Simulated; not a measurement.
# Glassy 61P2O5-28SrO-11Al2O3 (mol %) (97 atoms): from LDA to hybrid functionals, part 2 of 4

What does exact exchange change in glassy 61P2O5-28SrO-11Al2O3 (mol %) (97 atoms)?

Kohn-Sham DFT, PBE, PAW (set soft_2), plane waves.

The cell: 22 P, 5 Sr, 4 Al and 66 O. The quench rate of 500 K/ps is orders of magnitude faster than experiment. The network of bonds at the start is that of the classical potential that made the cell. Only the Γ point is sampled, in a cell whose shortest periodic width is 11 Å.

So far. Step 2 (Plane-wave single point): The r.m.s. force component of 1.6 eV/Å and the pressure of 2.5 GPa set the scale for the differences below.

## Step 3: Functional HSE06

HSE06 mixes in a quarter of exact exchange at short range, which counters self-interaction, at a higher cost.

This step: Kohn-Sham DFT, HSE06, PAW (set soft_2), plane waves.

input.yaml reads:

```yaml
crystal:
  lattice:
    - [11.09234, 0.0, 0.0]
    - [0.0, 11.09234, 0.0]
    - [0.0, 0.0, 11.09234]
  atoms:
    [... the 97 atom lines of step 2 ...]
kpoints:
  mp_grid: { grid: [1, 1, 1] }
hamiltonian:
  xc: hse06
scf:
  occupations: { method: fixed }
output:
  forces: true
  stress: true
  populations: true
  dos:
    method: { smearing: { sigma: 0.08 } }
    de: 0.1
    projected: { site_lists: { Al: [Al], O: [O], P: [P], Sr: [Sr] } }
  eigenvalues: true
```

Launch:

```bash
> dft run input.yaml --threads 4 --pin off --max-ram 8192MiB --backend cpu --events-out ev --progress --plain --runs-dir out
```

The program printed:

```text
Warning: output.stress: scf.convergence.dr2_threshold = 1e-7 eV (the SCF's general default) is looser than the 1.6e-9 eV advised for a printed stress (1e-10 eV for each atom of the cell: 97, of which 16 are counted). What an SCF threshold leaves in a stress goes as its square root, and in the free energy as the threshold itself, and one threshold admits the most on a small cell: [...]
Warning: output.stress: scf.exx.energy_threshold = 1e-6 eV is looser than the 1.6e-7 eV advised for a stress under a hybrid functional (1e-8 eV for each atom of the cell: 97, of which 16 are counted). Every SCF of the exchange loop can meet its threshold on dr2 while the loop round them stops early: [...]
exact exchange: scf.exx.singularity resolves to wigner_seitz, which cuts the screened interaction at the faces of the exchange supercell's Wigner-Seitz cell, so that each pair interacts once, at the shortest of its separations (the periodic images that this leaves out come, [...]
[...]
davidson cushion auto → on  (no smearing: the cushion is to keep the highest requested band from converging to the state above it; pin scf.eigensolver.cushion to override)
Crystal: 97 atoms, lattice volume = 1364.802 Å³
Basis set: ecut = 420 eV, 26745 PW (Γ), exchange–correlation on 150×150×150 points (8 copies of the dense FFT grid, shifted against one another)
Bands: 381, of which v1, the nominal top of the filled ones, is band 284 counted from 1 (283 counted from 0)
Symmetry: 1 space group operations
[...]
k-points: 1
[...]
SCF iter   1: F=—  HF=-73988.697788 eV  |F-HF|=—  |Δ(HF+E_count)|=         —  Δρ=5.95e-3  dr2=9.20e-1  ethr=1.77e-3  ⟨swp⟩=11.0  Hψ=2283  notcnv=0
[...]
SCF iter   6: F=—  HF=-73988.417677 eV  |F-HF|=—  |Δ(HF+E_count)|=   1.91e-4  Δρ=1.18e-4  dr2=1.15e-4  ethr=7.77e-8  ⟨swp⟩=4.0  Hψ=1117  notcnv=0
SCF iter   7: F=-73988.417701 eV  HF=-73988.417698 eV  |F-HF|=3.20e-6  |Δ(HF+E_count)|=   2.08e-5  Δρ=4.61e-5  dr2=1.52e-5  ethr=2.03e-8  ⟨swp⟩=4.0  Hψ=979  notcnv=0
SCF 1 stopped early in 7 iterations: F = -73988.417701 eV  dr2 = 1.52e-5
[...]
Exchange kernel: α = 0.2500, screened, ω = 0.2079 Å⁻¹, Wigner–Seitz truncation, v(0) = 951.4374 eV·Å³, q-mesh 1×1×1, nearest image of the exchange supercell L = 11.09 Å, pair-density grid 54×54×54, without the augmentation charges, whose exchange is taken in its separable form (sized by the pseudopotential files, [...]
Frozen-core exchange: fock
SCF iter   1: F=—  HF=-74005.766693 eV  |F-HF|=—  |Δ(HF+E_count)|=         —  Δρ=7.89e-3  dr2=8.52e-1  ethr=2.67e-8  ⟨swp⟩=13.0  Hψ=2939  notcnv=0
[...]
SCF iter   6: F=—  HF=-74005.665561 eV  |F-HF|=—  |Δ(HF+E_count)|=   7.40e-4  Δρ=2.51e-4  dr2=9.08e-4  ethr=2.67e-8  ⟨swp⟩=5.0  Hψ=1549  notcnv=0
SCF iter   7: F=-74005.665314 eV  HF=-74005.665333 eV  |F-HF|=1.90e-5  |Δ(HF+E_count)|=   2.28e-4  Δρ=4.47e-5  dr2=2.54e-5  ethr=2.67e-8  ⟨swp⟩=5.0  Hψ=1171  notcnv=0
SCF 2 stopped early in 7 iterations: F = -74005.665314 eV  dr2 = 2.54e-5
  Residual-converged pass: ⟨swp⟩=4.0  Hψ=1143  notcnv=0  max |occ|·‖R‖ = 6.3e-6 eV (tolerance 6.7e-6 eV)  dr2=2.52e-5  dr2_onsite=1.20e-6  max |Δocc| = 0.0e0
hybrid outer 1: dexx = +2.355e-1 eV, tail = 2.38e-4 eV
[...]
Frozen-core exchange: fock
SCF iter   1: F=—  HF=-74005.662633 eV  |F-HF|=—  |Δ(HF+E_count)|=         —  Δρ=4.24e-5  dr2=1.45e-5  ethr=2.10e-7  ⟨swp⟩=8.0  Hψ=1054  notcnv=0
[...]
SCF iter   5: F=-74005.662634 eV  HF=-74005.662634 eV  |F-HF|=4.07e-9  |Δ(HF+E_count)|=   7.51e-9  Δρ=9.84e-7  dr2=1.26e-8  ethr=6.20e-12  ⟨swp⟩=4.0  Hψ=1109  notcnv=0
SCF 3 converged in 5 iterations: F = -74005.662634 eV  dr2 = 1.26e-8
[...]
hybrid outer 2: dexx = +4.335e-6 eV, tail = 5.84e-8 eV, Δε = 1.15e-3 eV (about 1.86e-5 eV left of the loop's levels), ΔF = 1.36e-2 eV/Å (tail 1.04e-3)
hybrid SCF converged: 2 outer / 12 inner (+7 warm-up), last move |dexx| = 4.33e-6 eV, tail = 5.84e-8 eV
Stability not checked: this state was not tested for a lower state beside it, because the functional holds exact exchange (a hybrid, or Hartree-Fock), whose exchange loop this test does not read (fock_operator; see scf.lower_state_search)
Free energy (F): -74005.662634 eV
Frozen-core exchange: fock
[...]
Internal energy: -74005.662634 eV  (E = F + TS)
E sigma→0 (E₀):  -74005.662634 eV
Fermi energy:    4.195742 eV
[...]
Σ components = -74005.662634   (vs F -74005.662634, Δ=0.00e0)
--- Forces (eV/Å), atoms counted from 1 ---
  atom   1  P     -0.81269831     0.71168146     2.43159479
  atom   2  P      0.14160302     0.31690717     3.30363023
  atom   3  P     -0.05897262     3.44925907     1.97040142
  atom   4  P     -2.28976227     2.55107480    -0.58468191
[...]
atom  97  O     -0.38456130    -0.29757223     0.04846894
  max |Σ_I F_I| component: 2.15e-4 eV/Å
--- Stress (GPa, compression-positive) ---
       -2.342496      -0.501346       0.424622
       -0.501345      -2.751214      -0.389213
        0.424627      -0.389214      -3.974702
  P = ⅓ Tr σ = -3.0228 GPa (-30.228 kbar)
--- Band table (eV) ---
[...]
--- Löwdin populations: 97 sites ---
  site symbol       q [e]
     0      P      2.8033
     1      P      2.6916
     2      P      2.6838
[...]
96      O      6.8250
  spilling = 0.016960 (of n_electrons = 568.000000)
```

The job ended after 5.7 min (4 threads of Arm Neoverse V1, shared host; peak memory 4.2 GiB).

The program notes that the exchange threshold is loose for the stress and the SCF threshold is loose for the stress.

Forces differ from the reference by 335 meV/Å r.m.s., 21 % of their size; the pressure by -5.5 GPa and the gap by +1.7 eV. It took 5.7 min and 19 cycles; the reference's time can't be set against it, since the two runs asked for unlike analyses.

Numbers from this run:

| Quantity | Value |
| --- | --- |
| free energy | -74005.6626 eV |
| free energy per atom | -762.9450 eV/atom |
| SCF cycles | 19 |
| pressure | -3.023 GPa |
| r.m.s. force component | 1.665 eV/Å |
| longest force | 7.013 eV/Å |
| Fermi energy | 4.196 eV |
| gap (highest filled to lowest empty level) | 2.729 eV |
| spilling of the projection | 0.01696 |

Length of the force by element and coordination:

| element | coordination | atoms | mean length of the force (eV/Å) | spread | least | most |
| --- | --- | --- | --- | --- | --- | --- |
| Al | all | 4 | 2.10 | 0.439 | 1.40 | 2.60 |
| Al | 4 | 2 | 2.44 | 0.158 | 2.28 | 2.60 |
| Al | 5 | 2 | 1.76 | 0.361 | 1.40 | 2.12 |
| O | all | 66 | 1.96 | 1.19 | 0.402 | 6.26 |
| O | 1 | 4 | 1.91 | 1.08 | 0.651 | 3.23 |
| O | 2 | 52 | 2.03 | 1.26 | 0.402 | 6.26 |
| O | 3 | 10 | 1.59 | 0.658 | 0.543 | 2.57 |
| P | all | 22 | 4.22 | 1.19 | 2.46 | 7.01 |
| P | 4 | 21 | 4.30 | 1.17 | 2.46 | 7.01 |
| P | 5 | 1 | 2.66 | 0 | 2.66 | 2.66 |
| Sr | all | 5 | 1.76 | 0.721 | 0.930 | 2.65 |
| Sr | 5 | 1 | 2.53 | 0 | 2.53 | 2.53 |
| Sr | 6 | 2 | 1.79 | 0.859 | 0.930 | 2.65 |
| Sr | 7 | 2 | 1.34 | 0.291 | 1.05 | 1.63 |

Löwdin charges by element and coordination (they lack the spilled electrons, 0.099 e an atom on average):

| element | coordination | atoms | mean charge (e) | spread | least | most |
| --- | --- | --- | --- | --- | --- | --- |
| Al | all | 4 | 1.41 | 0.0178 | 1.39 | 1.43 |
| Al | 4 | 2 | 1.41 | 0.0213 | 1.39 | 1.43 |
| Al | 5 | 2 | 1.40 | 0.0122 | 1.39 | 1.41 |
| O | all | 66 | -0.844 | 0.0949 | -1.03 | -0.697 |
| O | 1 | 4 | -0.921 | 0.0568 | -0.969 | -0.826 |
| O | 2 | 52 | -0.822 | 0.0901 | -1.03 | -0.697 |
| O | 3 | 10 | -0.93 | 0.0597 | -1.02 | -0.804 |
| P | all | 22 | 2.31 | 0.0505 | 2.20 | 2.41 |
| P | 4 | 21 | 2.31 | 0.0456 | 2.25 | 2.41 |
| P | 5 | 1 | 2.20 | 0 | 2.20 | 2.20 |
| Sr | all | 5 | 1.80 | 0.0201 | 1.78 | 1.84 |
| Sr | 5 | 1 | 1.78 | 0 | 1.78 | 1.78 |
| Sr | 6 | 2 | 1.79 | 0.0059 | 1.79 | 1.80 |
| Sr | 7 | 2 | 1.81 | 0.0252 | 1.79 | 1.84 |

States in the cell by windows of 1 eV, zero at the Fermi level; the larger projections on atomic orbitals stand beside the total:

| from (eV) | to (eV) | total | O p | P p | O s |
| --- | --- | --- | --- | --- | --- |
| -14 | -13 | 10.8 | 7.2 | 2.2 | 0.5 |
| -13 | -12 | 8.6 | 5.9 | 1.9 | 0.3 |
| -12 | -11 | 7.2 | 4.9 | 1.2 | 0.4 |
| -11 | -10 | 9.6 | 6.7 | 1.1 | 0.6 |
| -10 | -9 | 20.8 | 15.4 | 2.2 | 1.8 |
| -9 | -8 | 35.3 | 28.5 | 2.8 | 2.3 |
| -8 | -7 | 37.2 | 30.9 | 2.4 | 2.1 |
| -7 | -6 | 42.4 | 36.8 | 1.9 | 1.8 |
| -6 | -5 | 46.6 | 41.2 | 2.0 | 1.5 |
| -5 | -4 | 45.1 | 41.3 | 1.5 | 0.9 |
| -4 | -3 | 49.3 | 46.1 | 1.1 | 0.6 |
| -3 | -2 | 30.9 | 29.1 | 0.6 | 0.2 |
| -2 | -1 | 22.3 | 21.2 | 0.4 | 0.1 |
| -1 | 0 | 7.1 | 6.9 | 0.1 | 0.0 |
| 0 | 1 | 1.3 | 1.2 | 0.0 | 0.0 |
| 1 | 2 | 0.0 | 0.0 | 0.0 | 0.0 |
| 2 | 3 | 2.0 | 0.2 | 0.3 | 0.5 |
| 3 | 4 | 4.0 | 0.4 | 0.8 | 0.6 |
| 4 | 5 | 15.2 | 1.5 | 3.1 | 1.8 |

The curve was stored every 0.100 eV, coarse against its broadening of 0.08 eV, so these counts are rough.

With fixed occupations the program's Fermi level is the highest filled level; weight inside the gap is the broadening of levels at its edges.

Between -26 and -14 eV lie 162 more states.

The stored curve holds about 537 of the 568 electrons; the rest, give or take the few that broadening carries across the Fermi level, lie in deeper levels below its range.

The levels nearest the highest filled one (over half full), pooled over k-points and spins:

| level less the highest filled one (eV) | occupation |
| --- | --- |
| -1.23 | 2 |
| -1.04 | 2 |
| -0.952 | 2 |
| -0.861 | 2 |
| -0.312 | 2 |
| 0 | 2 |
| 2.73 | 0 |
| 3.63 | 0 |
| 3.76 | 0 |
| 4.11 | 0 |
| 4.27 | 0 |
| 4.41 | 0 |

## Step 4: Functional r2SCAN (500 eV)

The meta-GGA r2SCAN uses the kinetic energy density as well as the density and its gradient. Besides, the cutoff goes from 420 to 500 eV.

This step: Kohn-Sham DFT, r2SCAN, PAW (set soft_2), plane waves.

input.yaml, as its differences from that of step 3:

```diff
@@ -10,3 +10,3 @@
 hamiltonian:
-  xc: hse06
+  xc: r2scan
 scf:
```

The program printed:

```text
[...]
Crystal: 97 atoms, lattice volume = 1364.802 Å³
Basis set: ecut = 500 eV, 34697 PW (Γ), exchange–correlation on 324×324×324 points (64 copies of the dense FFT grid, shifted against one another)
Bands: 381, of which v1, the nominal top of the filled ones, is band 284 counted from 1 (283 counted from 0)
Symmetry: 1 space group operations
[...]
k-points: 1
[...]
SCF iter   1: F=—  HF=-74216.735544 eV  |F-HF|=—  |Δ(HF+E_count)|=         —  Δρ=1.06e-2  dr2=2.22e0  dr2_τ=9.55e0  ethr=1.77e-3  ⟨swp⟩=8.0  Hψ=1581  notcnv=0  defer=95
[...]
SCF iter  10: F=—  HF=-74218.558494 eV  |F-HF|=—  |Δ(HF+E_count)|=   6.43e-7  Δρ=4.07e-6  dr2=2.32e-7  dr2_τ=2.62e-8  ethr=1.62e-10  ⟨swp⟩=3.0  Hψ=665  notcnv=0  defer=95
SCF iter  11: F=-74218.558494 eV  HF=-74218.558494 eV  |F-HF|=2.08e-8  |Δ(HF+E_count)|=   1.41e-7  Δρ=1.51e-6  dr2=3.32e-8  dr2_τ=3.85e-9  ethr=1.76e-11  ⟨swp⟩=26.0  Hψ=3444  notcnv=0
SCF 1 converged in 11 iterations: F = -74218.558494 eV  dr2 = 3.32e-8
[...]
SCF converged after 11 iterations
Free energy (F): -74218.558494 eV
[...]
Internal energy: -74218.558494 eV  (E = F + TS)
E sigma→0 (E₀):  -74218.558494 eV
Fermi energy:    4.962583 eV
[...]
Σ components = -74218.558494   (vs F -74218.558494, Δ=0.00e0)
--- Forces (eV/Å), atoms counted from 1 ---
  atom   1  P     -0.85824316     0.71554052     2.40371673
  atom   2  P      0.15905516     0.30543673     3.20177780
  atom   3  P     -0.03448406     3.39085688     1.94079203
  atom   4  P     -2.21768477     2.48558158    -0.60222170
[...]
atom  97  O     -0.44289197    -0.13179050    -0.00906598
  max |Σ_I F_I| component: 1.25e-4 eV/Å
--- Stress (GPa, compression-positive) ---
       -1.986195      -0.479700       0.423516
       -0.479703      -2.383957      -0.381469
        0.423515      -0.381466      -3.512220
  P = ⅓ Tr σ = -2.6275 GPa (-26.275 kbar)
--- Band table (eV) ---
[...]
--- Löwdin populations: 97 sites ---
  site symbol       q [e]
     0      P      2.8067
     1      P      2.6903
     2      P      2.6834
[...]
96      O      6.8264
  spilling = 0.016846 (of n_electrons = 568.000000)
```

Run time: 62 s. Hardware: 4 threads; peak memory 3.5 GiB.

Forces differ from the reference by 246 meV/Å r.m.s., 15 % of their size; the pressure by -5.1 GPa and the gap by +0.65 eV. It took 62 s and 11 cycles; the reference's time can't be set against it, since the two runs asked for unlike analyses.

## Step 5: Functional LDA

LDA has no gradient correction and tends to overbind.

This step: Kohn-Sham DFT, LDA, PAW (set soft_2), plane waves.

input.yaml, as its differences from that of step 4:

```diff
@@ -10,3 +10,3 @@
 hamiltonian:
-  xc: r2scan
+  xc: lda
 scf:
```

The program printed:

```text
[...]
Crystal: 97 atoms, lattice volume = 1364.802 Å³
Basis set: ecut = 420 eV, 26745 PW (Γ)
Bands: 381, of which v1, the nominal top of the filled ones, is band 284 counted from 1 (283 counted from 0)
Symmetry: 1 space group operations
[...]
k-points: 1
[...]
SCF iter   1: F=—  HF=-71938.226372 eV  |F-HF|=—  |Δ(HF+E_count)|=         —  Δρ=1.31e-2  dr2=2.43e0  ethr=1.77e-3  ⟨swp⟩=8.0  Hψ=1594  notcnv=0  defer=95
[...]
SCF iter  11: F=—  HF=-71937.428433 eV  |F-HF|=—  |Δ(HF+E_count)|=   2.53e-7  Δρ=4.39e-6  dr2=2.27e-7  ethr=1.76e-11  ⟨swp⟩=25.0  Hψ=3460  notcnv=0
SCF iter  12: F=-71937.428433 eV  HF=-71937.428433 eV  |F-HF|=9.28e-9  |Δ(HF+E_count)|=   2.02e-8  Δρ=1.02e-6  dr2=1.59e-8  ethr=1.76e-11  ⟨swp⟩=4.0  Hψ=1316  notcnv=0
SCF 1 converged in 12 iterations: F = -71937.428433 eV  dr2 = 1.59e-8
[...]
SCF converged after 12 iterations
Free energy (F): -71937.428433 eV
[...]
Internal energy: -71937.428433 eV  (E = F + TS)
E sigma→0 (E₀):  -71937.428433 eV
Fermi energy:    4.934970 eV
[...]
Σ components = -71937.428433   (vs F -71937.428433, Δ=0.00e0)
--- Forces (eV/Å), atoms counted from 1 ---
  atom   1  P     -0.90756778     0.65766611     2.28477229
  atom   2  P      0.13259584     0.21418560     3.03877859
  atom   3  P      0.00403126     3.20044419     1.82363449
  atom   4  P     -2.10307290     2.31806090    -0.58180325
[...]
atom  97  O     -0.44835311    -0.19525197    -0.14077494
  max |Σ_I F_I| component: 1.39e-4 eV/Å
--- Stress (GPa, compression-positive) ---
       -4.008196      -0.492613       0.270986
       -0.492613      -4.329748      -0.302697
        0.270986      -0.302697      -5.563842
  P = ⅓ Tr σ = -4.6339 GPa (-46.339 kbar)
--- Band table (eV) ---
[...]
--- Löwdin populations: 97 sites ---
  site symbol       q [e]
     0      P      2.9157
     1      P      2.7934
     2      P      2.7874
[...]
96      O      6.7736
  spilling = 0.017462 (of n_electrons = 568.000000)
```

Wall time 28 s (4 threads); peak memory 1.6 GiB.

Forces differ from the reference by 235 meV/Å r.m.s., 14 % of their size; the pressure by -7.1 GPa and the gap by +0.0075 eV.

## Step 6: Functional PBE0

PBE0 mixes in a quarter of exact exchange at all ranges.

This step: Kohn-Sham DFT, PBE0, PAW (set soft_2), plane waves.

input.yaml, as its differences from that of step 5:

```diff
@@ -10,3 +10,3 @@
 hamiltonian:
-  xc: lda
+  xc: pbe0
 scf:
```

The program printed:

```text
[...]
Crystal: 97 atoms, lattice volume = 1364.802 Å³
Basis set: ecut = 420 eV, 26745 PW (Γ), exchange–correlation on 150×150×150 points (8 copies of the dense FFT grid, shifted against one another)
Bands: 381, of which v1, the nominal top of the filled ones, is band 284 counted from 1 (283 counted from 0)
Symmetry: 1 space group operations
[...]
k-points: 1
[...]
SCF iter   1: F=—  HF=-73988.697620 eV  |F-HF|=—  |Δ(HF+E_count)|=         —  Δρ=5.94e-3  dr2=9.19e-1  ethr=1.77e-3  ⟨swp⟩=11.0  Hψ=2283  notcnv=0
[...]
SCF iter   6: F=—  HF=-73988.417760 eV  |F-HF|=—  |Δ(HF+E_count)|=   1.91e-4  Δρ=1.18e-4  dr2=1.15e-4  ethr=7.76e-8  ⟨swp⟩=4.0  Hψ=1117  notcnv=0
SCF iter   7: F=-73988.417784 eV  HF=-73988.417781 eV  |F-HF|=3.18e-6  |Δ(HF+E_count)|=   2.09e-5  Δρ=4.61e-5  dr2=1.52e-5  ethr=2.02e-8  ⟨swp⟩=4.0  Hψ=979  notcnv=0
SCF 1 stopped early in 7 iterations: F = -73988.417784 eV  dr2 = 1.52e-5
[...]
Frozen-core exchange: fock
SCF iter   1: F=—  HF=-74015.105478 eV  |F-HF|=—  |Δ(HF+E_count)|=         —  Δρ=7.56e-3  dr2=7.92e-1  ethr=2.68e-8  ⟨swp⟩=13.0  Hψ=2939  notcnv=0
[...]
SCF iter   6: F=—  HF=-74015.093158 eV  |F-HF|=—  |Δ(HF+E_count)|=   7.68e-4  Δρ=1.86e-4  dr2=5.87e-4  ethr=2.68e-8  ⟨swp⟩=5.0  Hψ=1527  notcnv=0
SCF iter   7: F=-74015.093024 eV  HF=-74015.093033 eV  |F-HF|=9.09e-6  |Δ(HF+E_count)|=   1.25e-4  Δρ=3.93e-5  dr2=3.18e-5  ethr=2.68e-8  ⟨swp⟩=5.0  Hψ=1109  notcnv=0
SCF 2 stopped early in 7 iterations: F = -74015.093024 eV  dr2 = 3.18e-5
[...]
hybrid outer 1: dexx = +3.122e-1 eV, tail = 2.74e-4 eV
Frozen-core exchange: fock
SCF iter   1: F=—  HF=-74015.090728 eV  |F-HF|=—  |Δ(HF+E_count)|=         —  Δρ=5.47e-5  dr2=2.80e-5  ethr=2.41e-7  ⟨swp⟩=8.0  Hψ=1052  notcnv=0
[...]
SCF iter   5: F=—  HF=-74015.090728 eV  |F-HF|=—  |Δ(HF+E_count)|=   2.06e-7  Δρ=1.99e-6  dr2=2.94e-8  ethr=8.46e-12  ⟨swp⟩=13.0  Hψ=1482  notcnv=0
SCF iter   6: F=-74015.090728 eV  HF=-74015.090728 eV  |F-HF|=9.31e-10  |Δ(HF+E_count)|=   7.67e-9  Δρ=4.43e-7  dr2=2.50e-9  ethr=7.25e-12 (applied; sched 4.83e-12)  ⟨swp⟩=3.0  Hψ=944  notcnv=0
SCF 3 converged in 6 iterations: F = -74015.090728 eV  dr2 = 2.50e-9
[...]
Free energy (F): -74015.090729 eV
Frozen-core exchange: fock
[...]
Internal energy: -74015.090729 eV  (E = F + TS)
E sigma→0 (E₀):  -74015.090729 eV
Fermi energy:    3.789744 eV
[...]
Σ components = -74015.090729   (vs F -74015.090729, Δ=0.00e0)
--- Forces (eV/Å), atoms counted from 1 ---
  atom   1  P     -0.81215591     0.71081921     2.43340871
  atom   2  P      0.14034174     0.32233349     3.30512067
  atom   3  P     -0.06033821     3.45336052     1.97354226
  atom   4  P     -2.29132301     2.55156737    -0.58846078
[...]
atom  97  O     -0.38212927    -0.30356083     0.04720499
  max |Σ_I F_I| component: 1.93e-4 eV/Å
--- Stress (GPa, compression-positive) ---
       -2.427923      -0.501488       0.423334
       -0.501487      -2.836193      -0.387445
        0.423343      -0.387447      -4.057267
  P = ⅓ Tr σ = -3.1071 GPa (-31.071 kbar)
--- Band table (eV) ---
[...]
--- Löwdin populations: 97 sites ---
  site symbol       q [e]
     0      P      2.8026
     1      P      2.6910
     2      P      2.6833
[...]
96      O      6.8251
  spilling = 0.016950 (of n_electrons = 568.000000)
```

Elapsed: 5.8 min, on 4 threads; peak memory 4.2 GiB.

Forces differ from the reference by 337 meV/Å r.m.s., 21 % of their size; the pressure by -5.6 GPa and the gap by +2.5 eV. It took 5.8 min and 20 cycles; the reference's time can't be set against it, since the two runs asked for unlike analyses.

(Part 2 of 4 ends here.)

[Logs are printed without paths, hosts, clocks, repeated set-up lines and the standing remarks that a program may print on its own settings, such as how far it seeks lower states.]

[Hosts, paths, dates, database ids (printed as entryN), source tags and the programs' standing remarks are cut or masked in the printed files.]
